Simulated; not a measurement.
## Simulated STM of Fe monolayer on Ni(111), started antiferromagnetic

Wanted: filled- and empty-state images of Fe monolayer on Ni(111), started antiferromagnetic.

Main program and level: unnamed code; plane-wave DFT, PBE, built-in PAW, in the first sound run; inputs show where later runs differ.

In doubt: warnings of the run leave room for a lower electronic state, so energies may not be the lowest and differences between runs may mislead.

## Step 1: Set-up

The cell holds 10 atoms: 8 Ni and 2 Fe. Cell: a = 4.978 Å, b = 2.489 Å, c = 25.129 Å, α = 90.0°, β = 90.0°, γ = 60.0°. Vacuum lies along c.

## Step 2: Relaxation

The structure is relaxed first, because levels and dipoles at a surface follow the positions of the outer atoms.

input.yaml reads:

```yaml
crystal:
  lattice:
    - [4.9780317396, 0.0, 0.0]
    - [1.2445079349, 2.1555509736, 0.0]
    - [0.0, 0.0, 25.1290917902]
  atoms:
    - { symbol: Ni, position: [0.33333333, 0.66666667, 0.3382533707], spin: 0.7 }
    - { symbol: Ni, position: [0.83333333, 0.66666667, 0.3382533707], spin: 0.7 }
    - { symbol: Ni, position: [0.0, 0.0, 0.4191266853], spin: 0.7 }
    - { symbol: Ni, position: [0.5, 0.0, 0.4191266853], spin: 0.7 }
    - { symbol: Ni, position: [0.16666667, 0.33333333, 0.5], spin: 0.7 }
    - { symbol: Ni, position: [0.66666667, 0.33333333, 0.5], spin: 0.7 }
    - { symbol: Ni, position: [0.33333333, 0.66666667, 0.5808733147], spin: 0.7 }
    - { symbol: Ni, position: [0.83333333, 0.66666667, 0.5808733147], spin: 0.7 }
    - { symbol: Fe, position: [0.0, 0.0, 0.6617466293], spin: 3.0 }
    - { symbol: Fe, position: [0.5, 0.0, 0.6617466293], spin: -3.0 }
magnetization:
  spin_polarized: true
kpoints:
  mp_grid: { grid: [7, 13, 1] }
hamiltonian:
  xc: pbe
scf:
  occupations: { method: fermi_dirac, width: 0.1 }
  convergence: { dr2_threshold: 1.0e-08 }
efield:
  axis: 3
  dipole_correction: true
  ramp_position: 0.97
  ramp_width: 0.06
relax:
  f_tol: 0.015
  max_steps: 90
  constraints: [{ sites: [0, 1, 2, 3] }]
output:
  write_potential: true
  write_density: true
  volumetric_format: npy
```

Run with:

```
> dft run input.yaml --threads 4 --pin off --max-ram 12288MiB --backend cpu --events-out ev --progress --plain --runs-dir out
```

Numbers of over 12 decimals in the logs are rounded to 6 here.

Output:

```text
Warning: crystal.symmetry: narrowed to the stabiliser of the k-point mesh — unitary ops 2 → 1; excluded 1 operation that carries a point of the 7×13×1 mesh (shift [0, 0, 0]) off the mesh (the run samples exactly the mesh kpoints.mp_grid names, as under crystal.symmetry.detect: false, and its converged state has the mesh's symmetry, not the crystal's; ε∞, the Born charges and the force constants of a linear response (`dielectric:` by the response, `phonons.method: dfpt`) are averaged over those of the crystal's operations that the state keeps within a tolerance, where `mesh_tensors`, `unaveraged_element` or `gamma_mean_max_change_ev_ang2` stands beside them; [rest of the remark cut]
Engine: dft, aarch64-unknown-linux-gnu
Pseudopotentials: kind: paw
Pseudopotential: Ni, paw, valence charge 18, recommended cutoff 420 eV (normal), Ni.paw
Pseudopotential: Fe, paw, valence charge 16, recommended cutoff 420 eV (normal), Fe.paw
Functional definition: PBE
  parameter kappa = 0.804
  parameter beta = 0.066725
  exchange = pbe_x(kappa = kappa, mu = beta*pi^2/3)
  correlation = pbe_c(beta = beta)
Crystal: 10 atoms, lattice volume = 269.645 Å³
Basis set: ecut = 420 eV, 5193 PW (Γ), exchange–correlation on 72×36×360 points (8 copies of the dense FFT grid, shifted against one another)
Bands: 113, of which v1, the nominal top of the filled ones, is band 88 counted from 1 (87 counted from 0)
Symmetry: 1 space group operations
k-points: 46 of 91 (time reversal used)
Non-local potential: Ni, projectors of the file, l = 0: 3, l = 1: 2, l = 2: 3, l = 3: 1
Non-local potential: Fe, projectors of the file, l = 0: 3, l = 1: 2, l = 2: 3, l = 3: 1
PAW form: soft (Blöchl's): semilocal exchange-correlation on the pseudo side does not see the compensation charge
PAW one-centre angular grid: Ni, 590 points (default); XC on 64 Gauss nodes
PAW one-centre angular grid: Fe, 590 points (default); XC on 64 Gauss nodes
Initial density: superposition of atomic densities (neutral atoms: chi_scale 0, normalization atom)
Starting moments: Σ|m| = 11.6 μB on 10 of 10 sites
Initial wavefunctions: pseudopotential atomic-orbital guess
Functional: x = pbe(κ = 0.804, μ = 0.219515), c = pbe(β = 0.066725)
SCF iter   1: F=—  HF=-55668.253998 eV  |F-HF|=—  |Δ(HF+E_count)|=         —  Δρ=3.29e-2 (↑1.94e-2 ↓3.29e-2)  dr2=8.66e0  dr2_m=5.17e-1  M=5.677 μB ∫|m|=11.649 μB  β_m=1.00  ethr=3.10e-3  p=-0.000 e·Å  D=-4.30e-8 V/Å  ΔV_dip=0.00 eV  dr2_dipole=1.80e-6  V_vac-E_F(+/−)=7.30/7.30 eV  ⟨swp⟩=8.6  Hψ=49127  notcnv=0  defer=649
Mixer restart at iter 1: flushing history
efield: sawtooth ramp at fractional position 0.9700 (set: `efield.ramp_position`, or a place that a band, a saddle search or an elastic batch's reference lends), width 0.0600; the density the first Hamiltonian is built on has a dipole p = -0.000 e·Å; the dipole correction subtracts the counter field D = -4.30e-8 V/Å, which shifts the + side's vacuum level by +0.00 eV against the − side's; the planar-averaged density in the ramp window peaks in size at 1.7e-5 e/Å³
preconditioner: auto → LDOS  [metal: Δε(μ)=0.002 eV  Ē_g=7.411 eV  σ=0.100 eV  W_gap=0.01  n_scr=60 (ndim 8)  ℏωp=22.2 eV  f_vac=0.542  D(μ)=17.65/eV (n_scr^D=204)]
spin=Collinear: LDOS preconditioning applied to the charge; magnetization (m = ρ↑ − ρ↓) channel mixes plain (no charge-response kernel on spin).
SCF iter   2: F=—  HF=-55668.530592 eV  |F-HF|=—  |Δ(HF+E_count)|=   2.77e-1  Δρ=1.33e-2 (↑1.33e-2 ↓1.21e-2)  dr2=1.44e0  dr2_m=1.13e-2  M=5.513 μB ∫|m|=11.716 μB  β_m=0.32  ethr=3.10e-3  p=0.001 e·Å  D=6.75e-4 V/Å  ΔV_dip=-0.02 eV  dr2_dipole=1.16e-3  V_vac-E_F(+/−)=6.41/6.43 eV  ⟨swp⟩=2.3  Hψ=17296  notcnv=0  defer=834
density mixer auto → msr1: a metal under ldos (density of states about μ 3.63 of a free-electron gas's, 60 screened modes)
SCF iter   3: F=—  HF=-55671.565085 eV  |F-HF|=—  |Δ(HF+E_count)|=    3.03e0  Δρ=6.96e-3 (↑6.12e-3 ↓6.96e-3)  dr2=3.78e-1  dr2_m=1.26e-2  M=5.456 μB ∫|m|=11.616 μB  β_m=0.48  ethr=8.18e-4  p=0.004 e·Å  D=2.55e-3 V/Å  ΔV_dip=-0.06 eV  dr2_dipole=5.80e-3  V_vac-E_F(+/−)=5.91/5.97 eV  ⟨swp⟩=2.6  Hψ=16631  notcnv=0  defer=831
SCF iter   4: F=—  HF=-55674.291284 eV  |F-HF|=—  |Δ(HF+E_count)|=    2.73e0  Δρ=9.74e-3 (↑7.34e-3 ↓9.74e-3)  dr2=4.59e-1  dr2_m=2.48e-2  M=5.284 μB ∫|m|=11.380 μB  β_m=0.74  ethr=2.15e-4  p=0.011 e·Å  D=7.27e-3 V/Å  ΔV_dip=-0.18 eV  dr2_dipole=9.52e-4  V_vac-E_F(+/−)=5.44/5.62 eV  ⟨swp⟩=2.2  Hψ=16616  notcnv=0  defer=827
SCF iter   5: F=—  HF=-55675.668894 eV  |F-HF|=—  |Δ(HF+E_count)|=    1.38e0  Δρ=7.59e-3 (↑3.83e-3 ↓7.59e-3)  dr2=2.29e-1  dr2_m=2.07e-2  M=5.024 μB ∫|m|=11.010 μB  β_m=0.74  ethr=2.15e-4  p=0.004 e·Å  D=2.77e-3 V/Å  ΔV_dip=-0.07 eV  dr2_dipole=1.29e-2  V_vac-E_F(+/−)=5.14/5.21 eV  ⟨swp⟩=2.2  Hψ=18530  notcnv=0  defer=857
SCF iter   6: F=—  HF=-55675.784647 eV  |F-HF|=—  |Δ(HF+E_count)|=         —  Δρ=7.37e-3 (↑7.37e-3 ↓6.25e-3)  dr2=6.64e-2  dr2_m=9.43e-2  M=4.691 μB ∫|m|=10.405 μB  β_m=0.74  ethr=1.30e-4  p=0.009 e·Å  D=5.85e-3 V/Å  ΔV_dip=-0.15 eV  dr2_dipole=7.78e-3  V_vac-E_F(+/−)=4.97/5.12 eV  ⟨swp⟩=2.4  Hψ=20493  notcnv=0  defer=896
SCF iter   7: F=—  HF=-55675.767670 eV  |F-HF|=—  |Δ(HF+E_count)|=   1.70e-2  Δρ=2.81e-3 (↑2.68e-3 ↓2.81e-3)  dr2=4.30e-2  dr2_m=7.93e-3  M=4.637 μB ∫|m|=10.304 μB  β_m=0.80  ethr=3.77e-5  p=0.007 e·Å  D=4.42e-3 V/Å  ΔV_dip=-0.11 eV  dr2_dipole=4.69e-4  V_vac-E_F(+/−)=4.96/5.07 eV  ⟨swp⟩=3.1  Hψ=23946  notcnv=0  defer=896
SCF iter   8: F=—  HF=-55675.783141 eV  |F-HF|=—  |Δ(HF+E_count)|=   1.55e-2  Δρ=3.52e-3 (↑3.52e-3 ↓2.96e-3)  dr2=7.35e-2  dr2_m=2.51e-3  M=4.620 μB ∫|m|=10.277 μB  β_m=0.61  ethr=2.45e-5  p=0.005 e·Å  D=3.42e-3 V/Å  ΔV_dip=-0.09 eV  dr2_dipole=4.14e-3  V_vac-E_F(+/−)=4.97/5.06 eV  ⟨swp⟩=2.2  Hψ=19908  notcnv=0  defer=896
SCF iter   9: F=—  HF=-55675.761559 eV  |F-HF|=—  |Δ(HF+E_count)|=   2.16e-2  Δρ=8.31e-4 (↑7.38e-4 ↓8.31e-4)  dr2=1.95e-3  dr2_m=9.62e-4  M=4.607 μB ∫|m|=10.268 μB  β_m=0.74  ethr=2.45e-5  p=0.004 e·Å  D=2.86e-3 V/Å  ΔV_dip=-0.07 eV  dr2_dipole=1.04e-5  V_vac-E_F(+/−)=4.98/5.05 eV  ⟨swp⟩=2.3  Hψ=18039  notcnv=0  defer=896
SCF iter  10: F=—  HF=-55675.761572 eV  |F-HF|=—  |Δ(HF+E_count)|=   1.32e-5  Δρ=7.49e-4 (↑5.12e-4 ↓7.49e-4)  dr2=1.57e-3  dr2_m=4.59e-4  M=4.590 μB ∫|m|=10.255 μB  β_m=0.73  ethr=1.11e-6  p=0.005 e·Å  D=3.66e-3 V/Å  ΔV_dip=-0.09 eV  dr2_dipole=6.58e-7  V_vac-E_F(+/−)=4.98/5.07 eV  ⟨swp⟩=2.6  Hψ=19184  notcnv=0  defer=897
[...]
SCF iter   5: F=—  HF=-55675.765798 eV  |F-HF|=—  |Δ(HF+E_count)|=   1.35e-7  Δρ=7.08e-6 (↑4.49e-6 ↓7.08e-6)  dr2=1.08e-7  dr2_m=4.25e-8  M=4.540 μB ∫|m|=10.227 μB  β_m=0.63  ethr=5.81e-10  p=0.005 e·Å  D=3.50e-3 V/Å  ΔV_dip=-0.09 eV  dr2_dipole=2.35e-10  V_vac-E_F(+/−)=4.98/5.07 eV  ⟨swp⟩=2.3  Hψ=17817  notcnv=0  defer=914
SCF iter   6: F=—  HF=-55675.765798 eV  |F-HF|=—  |Δ(HF+E_count)|=   2.96e-8  Δρ=3.31e-6 (↑3.31e-6 ↓2.45e-6)  dr2=2.77e-8  dr2_m=9.57e-9  M=4.540 μB ∫|m|=10.227 μB  β_m=0.62  ethr=6.13e-11  p=0.005 e·Å  D=3.50e-3 V/Å  ΔV_dip=-0.09 eV  dr2_dipole=5.30e-10  V_vac-E_F(+/−)=4.98/5.07 eV  ⟨swp⟩=2.7  Hψ=19497  notcnv=0  defer=914
SCF iter   7: F=—  HF=-55675.765798 eV  |F-HF|=—  |Δ(HF+E_count)|=   1.14e-8  Δρ=1.80e-6 (↑1.80e-6 ↓1.52e-6)  dr2=2.69e-8  dr2_m=7.41e-10  M=4.540 μB ∫|m|=10.227 μB  β_m=0.70  ethr=1.57e-11  p=0.005 e·Å  D=3.50e-3 V/Å  ΔV_dip=-0.09 eV  dr2_dipole=3.72e-11  V_vac-E_F(+/−)=4.98/5.07 eV  ⟨swp⟩=2.2  Hψ=15481  notcnv=0  defer=914
SCF iter   8: F=—  HF=-55675.765798 eV  |F-HF|=—  |Δ(HF+E_count)|=   2.01e-9  Δρ=1.75e-6 (↑1.15e-6 ↓1.75e-6)  dr2=2.96e-8  dr2_m=4.87e-10  M=4.540 μB ∫|m|=10.227 μB  β_m=0.61  ethr=1.53e-11  p=0.005 e·Å  D=3.50e-3 V/Å  ΔV_dip=-0.09 eV  dr2_dipole=3.97e-10  V_vac-E_F(+/−)=4.98/5.07 eV  ⟨swp⟩=2.1  Hψ=13280  notcnv=0  defer=914
SCF iter   9: F=—  HF=-55675.765798 eV  |F-HF|=—  |Δ(HF+E_count)|=  4.00e-10  Δρ=1.59e-6 (↑9.37e-7 ↓1.59e-6)  dr2=2.78e-8  dr2_m=3.97e-10  M=4.540 μB ∫|m|=10.227 μB  β_m=0.67  ethr=1.53e-11  p=0.005 e·Å  D=3.50e-3 V/Å  ΔV_dip=-0.09 eV  dr2_dipole=5.75e-10  V_vac-E_F(+/−)=4.98/5.07 eV  ⟨swp⟩=1.8  Hψ=11037  notcnv=0  defer=914
SCF iter  10: F=—  HF=-55675.765798 eV  |F-HF|=—  |Δ(HF+E_count)|=  6.62e-10  Δρ=8.52e-7 (↑8.48e-7 ↓8.52e-7)  dr2=1.43e-8  dr2_m=2.49e-10  M=4.540 μB ∫|m|=10.227 μB  β_m=0.68  ethr=1.53e-11  p=0.005 e·Å  D=3.50e-3 V/Å  ΔV_dip=-0.09 eV  dr2_dipole=3.19e-9  V_vac-E_F(+/−)=4.98/5.07 eV  ⟨swp⟩=1.1  Hψ=10482  notcnv=0  defer=914
SCF iter  11: F=-55675.765798 eV  HF=-55675.765798 eV  |F-HF|=6.72e-9  |Δ(HF+E_count)|=  1.38e-10  Δρ=5.88e-7 (↑3.25e-7 ↓5.88e-7)  dr2=5.57e-9  dr2_m=9.04e-11  M=4.540 μB ∫|m|=10.227 μB  ethr=5.68e-12  p=0.005 e·Å  D=3.50e-3 V/Å  ΔV_dip=-0.09 eV  dr2_dipole=1.67e-9  V_vac-E_F(+/−)=4.98/5.07 eV  ⟨swp⟩=7.6  Hψ=53732  notcnv=0
SCF 5 converged in 11 iterations: F = -55675.765798 eV  dr2 = 5.57e-9
relax step   5: F+E_penalty+E_count = -55675.76579840 eV  Δ(F+E_penalty+E_count) = -1.123e-5 eV  max|allowed force component| = 1.521e-3 eV/Å  Δτ_max = 0.0019 Å  (11 SCF iters, accepted)
NSCF: frozen V_eff on 46 k-points
the band table was solved once a step of the walk had ended and its energy, with any forces and stress, was formed, with the checks that follow a solve (56056 applications of the Hamiltonian). They found nothing against the state; the energy, forces and stress were not computed again (output.eigenvalues in the input reference)
WARN: The output density's exchange-correlation potential varies sharply where the density is thin. Do not read a vacuum level from v_tot or v_xc, or from such a field of the output density. On a cell that repeats whose density bears no net charge and no dipole along the vacuum's axis use v_es (v_loc + v_h of the components); under efield.dipole_correction with no amplitude use v_es + v_field, which holds any externa [...]
WARN: an SCF from ferrimagnetic starting moments (0.70, 0.70, 0.70, 0.70, 0.70, 0.70, 0.70, 0.70, -3.00, -3.00 Bohr magnetons, atom by atom) was not made, by what the run has read of turns of its moments that order reads lower: the deck asks for what bars it, or types moments that do (magnetization.spin_polarized, in the input reference, names some of the keys), or the run goes by scf.lower_state_search: light, the default, which as a rule tries one only behind a close that has lost an order of both signs, or on which an open d or half-filled 4f shell of a PAW file has lost a moment that was set nearer to Hund's than to what is left; [rest of the remark cut]
SCF converged after 11 iterations
Magnetization: 4.5403 μB (90.2702 up, 85.7298 down)
Absolute magnetization: 10.2316 μB (∫|ρ↑−ρ↓|, with the PAW one-centre terms)
Spin contamination: 2.4783 ħ² per cell (⟨S²⟩ above its minimum at these occupations)
Per-site moments (μB) at R_I (Å): [(0.719076, 1.026719), (0.716384, 1.026719), (0.706460, 1.024423), (0.704838, 1.023606), (0.627121, 1.025573), (0.583248, 1.023606), (0.254775, 1.015870), (0.428121, 1.019478), (2.425973, 1.015870), (-2.361034, 1.024780)]
Free energy (F): -55675.765798 eV
Harris-Foulkes:  -55675.765798 eV  (|F-HF|=6.72e-9)
Internal energy: -55675.194201 eV  (E = F + TS)
E sigma→0 (E₀):  -55675.480000 eV
Entropy (-TS):   -0.571598 eV (-57.160 meV/atom)
Fermi energy:    4.550543 eV
Dipole field:    D = 0.003450 V/Å  (p = 0.005141 e·Å, saw-weighted, corrected)
Work function:   Φ+ = 4.9778 eV   Φ− = 5.0645 eV
Levels:          The Fermi level and band energies are counted from a zero that moves with the ramp; work functions are not
--- Per-component energies (eV) ---
  E_band       = -5102.981677
  E_kinetic    = 2951.722209
  E_local      = -433270.101507  (includes V_loc(G=0)·N_el)
  E_nonlocal   = 5530.596741
  E_hartree    = 212832.957456
  E_xc         = -908.636435
  E_vxc        = -1170.760020  (∫ρ·V_xc dr)
  E_paw        = -15776.281584  (= ΣΔE_a)
  E_vpaw       = -4810.404241  (= ΣTr[D̂ρ^β])
  E_aug_tail   = 0.006166  (compensation charges beyond the density's cutoff)
  E_efield     = 0.000009  (sawtooth field / dipole correction)
  E_vefield    = 0.053987  (∫n·V_field dr)
  E_ewald      = 172964.542744
  E_smearing   = -0.571598  (= −TS)
  E_closure    = -0.000000  (closes the sum)
  Σ components = -55675.765798   (vs F -55675.765798, Δ=0.00e0)
--- Forces (eV/Å), atoms counted from 1 ---
  atom   1  Ni    -0.00118875     0.00048256     0.15291673
  atom   2  Ni     0.00091225    -0.00070631     0.14152806
  atom   3  Ni     0.00082870    -0.00073182    -0.14093020
  atom   4  Ni    -0.00055725     0.00099406    -0.15318547
  atom   5  Ni     0.00002289    -0.00000492     0.00011536
  atom   6  Ni    -0.00017331     0.00003506     0.00008594
  atom   7  Ni     0.00021216    -0.00006857    -0.00050376
  atom   8  Ni    -0.00019767     0.00010394    -0.00093018
  atom   9  Fe    -0.00137998     0.00066786     0.00080860
  atom  10  Fe     0.00152085    -0.00077182     0.00010806
  max |Σ_I F_I| component: 1.31e-5 eV/Å
--- Band table (eV; the first three rows and the last of 92) ---
  k-point 0 ↑: bands = [... 84 lower, 3.9043, 3.9447, 3.9578, 3.9693, 4.0788, 4.1296, 4.2265, 4.4278, ... 21 higher]
  k-point 1 ↑: bands = [... 84 lower, 3.8339, 3.8515, 3.9113, 3.9569, 4.0034, 4.0675, 4.3091, 4.6917, ... 21 higher]
  k-point 2 ↑: bands = [... 84 lower, 3.7091, 3.8590, 3.9069, 3.9657, 4.0148, 4.1431, 4.5815, 4.7188, ... 21 higher]
  k-point 45 ↓: bands = [... 84 lower, 4.0998, 4.1389, 4.1627, 4.2843, 4.3082, 4.4090, 4.5154, 4.6051, ... 21 higher]
--- Relaxed structure (5 steps of the walk, 5 accepted, 0 SCFs on fresh bases) ---
  F+E_penalty+E_count = -55675.76579840 eV   max|allowed force component| = 1.521e-3 eV/Å
  atoms:
    - { symbol: Ni, position: [0.33333333, 0.66666667, 0.338253] }
    - { symbol: Ni, position: [0.833333, 0.666667, 0.338253] }
    - { symbol: Ni, position: [0.0, 0.0, 0.419127] }
    - { symbol: Ni, position: [0.5, 0.0, 0.419127] }
    - { symbol: Ni, position: [0.166647, 0.333598, 0.499881] }
    - { symbol: Ni, position: [0.666267, 0.334122, 0.499680] }
    - { symbol: Ni, position: [0.330450, 0.669838, 0.581770] }
    - { symbol: Ni, position: [0.830956, 0.669378, 0.581458] }
    - { symbol: Fe, position: [-0.0020114, 0.00212942, 0.661465] }
    - { symbol: Fe, position: [0.497699, 0.00276009, 0.662389] }
```

Wall time 13 min (4 threads of Arm Neoverse V1, shared host); peak memory 2.4 GiB.

The steps of the relaxation:

```csv
step,energy less that of the first step (eV),largest force component (eV/Å)
1,0.0000,0.1910
2,-0.0026,0.1233
3,-0.0045,0.0124
4,-0.0045,0.0043
5,-0.0045,0.0015
```

The atoms that moved most (Å):

```csv
atom,dx,dy,dz,length
Ni7,-0.010,0.007,0.023,0.026
Fe10,-0.008,0.006,0.016,0.019
Ni8,-0.008,0.006,0.015,0.018
Fe9,-0.007,0.005,-0.007,0.011
Ni6,-0.001,0.002,-0.008,0.008
```

Numbers from this step:

```
energy at zero smearing        : -55675.4800 eV
total moment                   : 4.540 μB
work function, upper face      : 4.978 eV
work function, lower face      : 5.065 eV
dipole along the normal        : 0.005141 e·Å
step between the vacuum levels : -0.08670 eV
```

Site moment by atom:

```csv
atom,site moment (μB)
Ni1,0.72
Ni2,0.72
Ni3,0.71
Ni4,0.70
Ni5,0.63
Ni6,0.58
Ni7,0.25
Ni8,0.43
Fe9,2.43
Fe10,-2.36
```

The relaxation took 5 steps and lowered the energy by 0.0045 eV; the largest force on the free atoms ends at 0.0015 eV/Å.

The work function of the upper face is 4.98 eV.

(Continued in part 2 of 3.)

[Logs are printed without paths, hosts, clocks, repeated set-up lines and the standing remarks that a program may print on its own settings, such as how far it seeks lower states.]

[Hosts, paths, dates, database ids (printed as entryN), source tags and the programs' standing remarks are cut or masked in the printed files.]
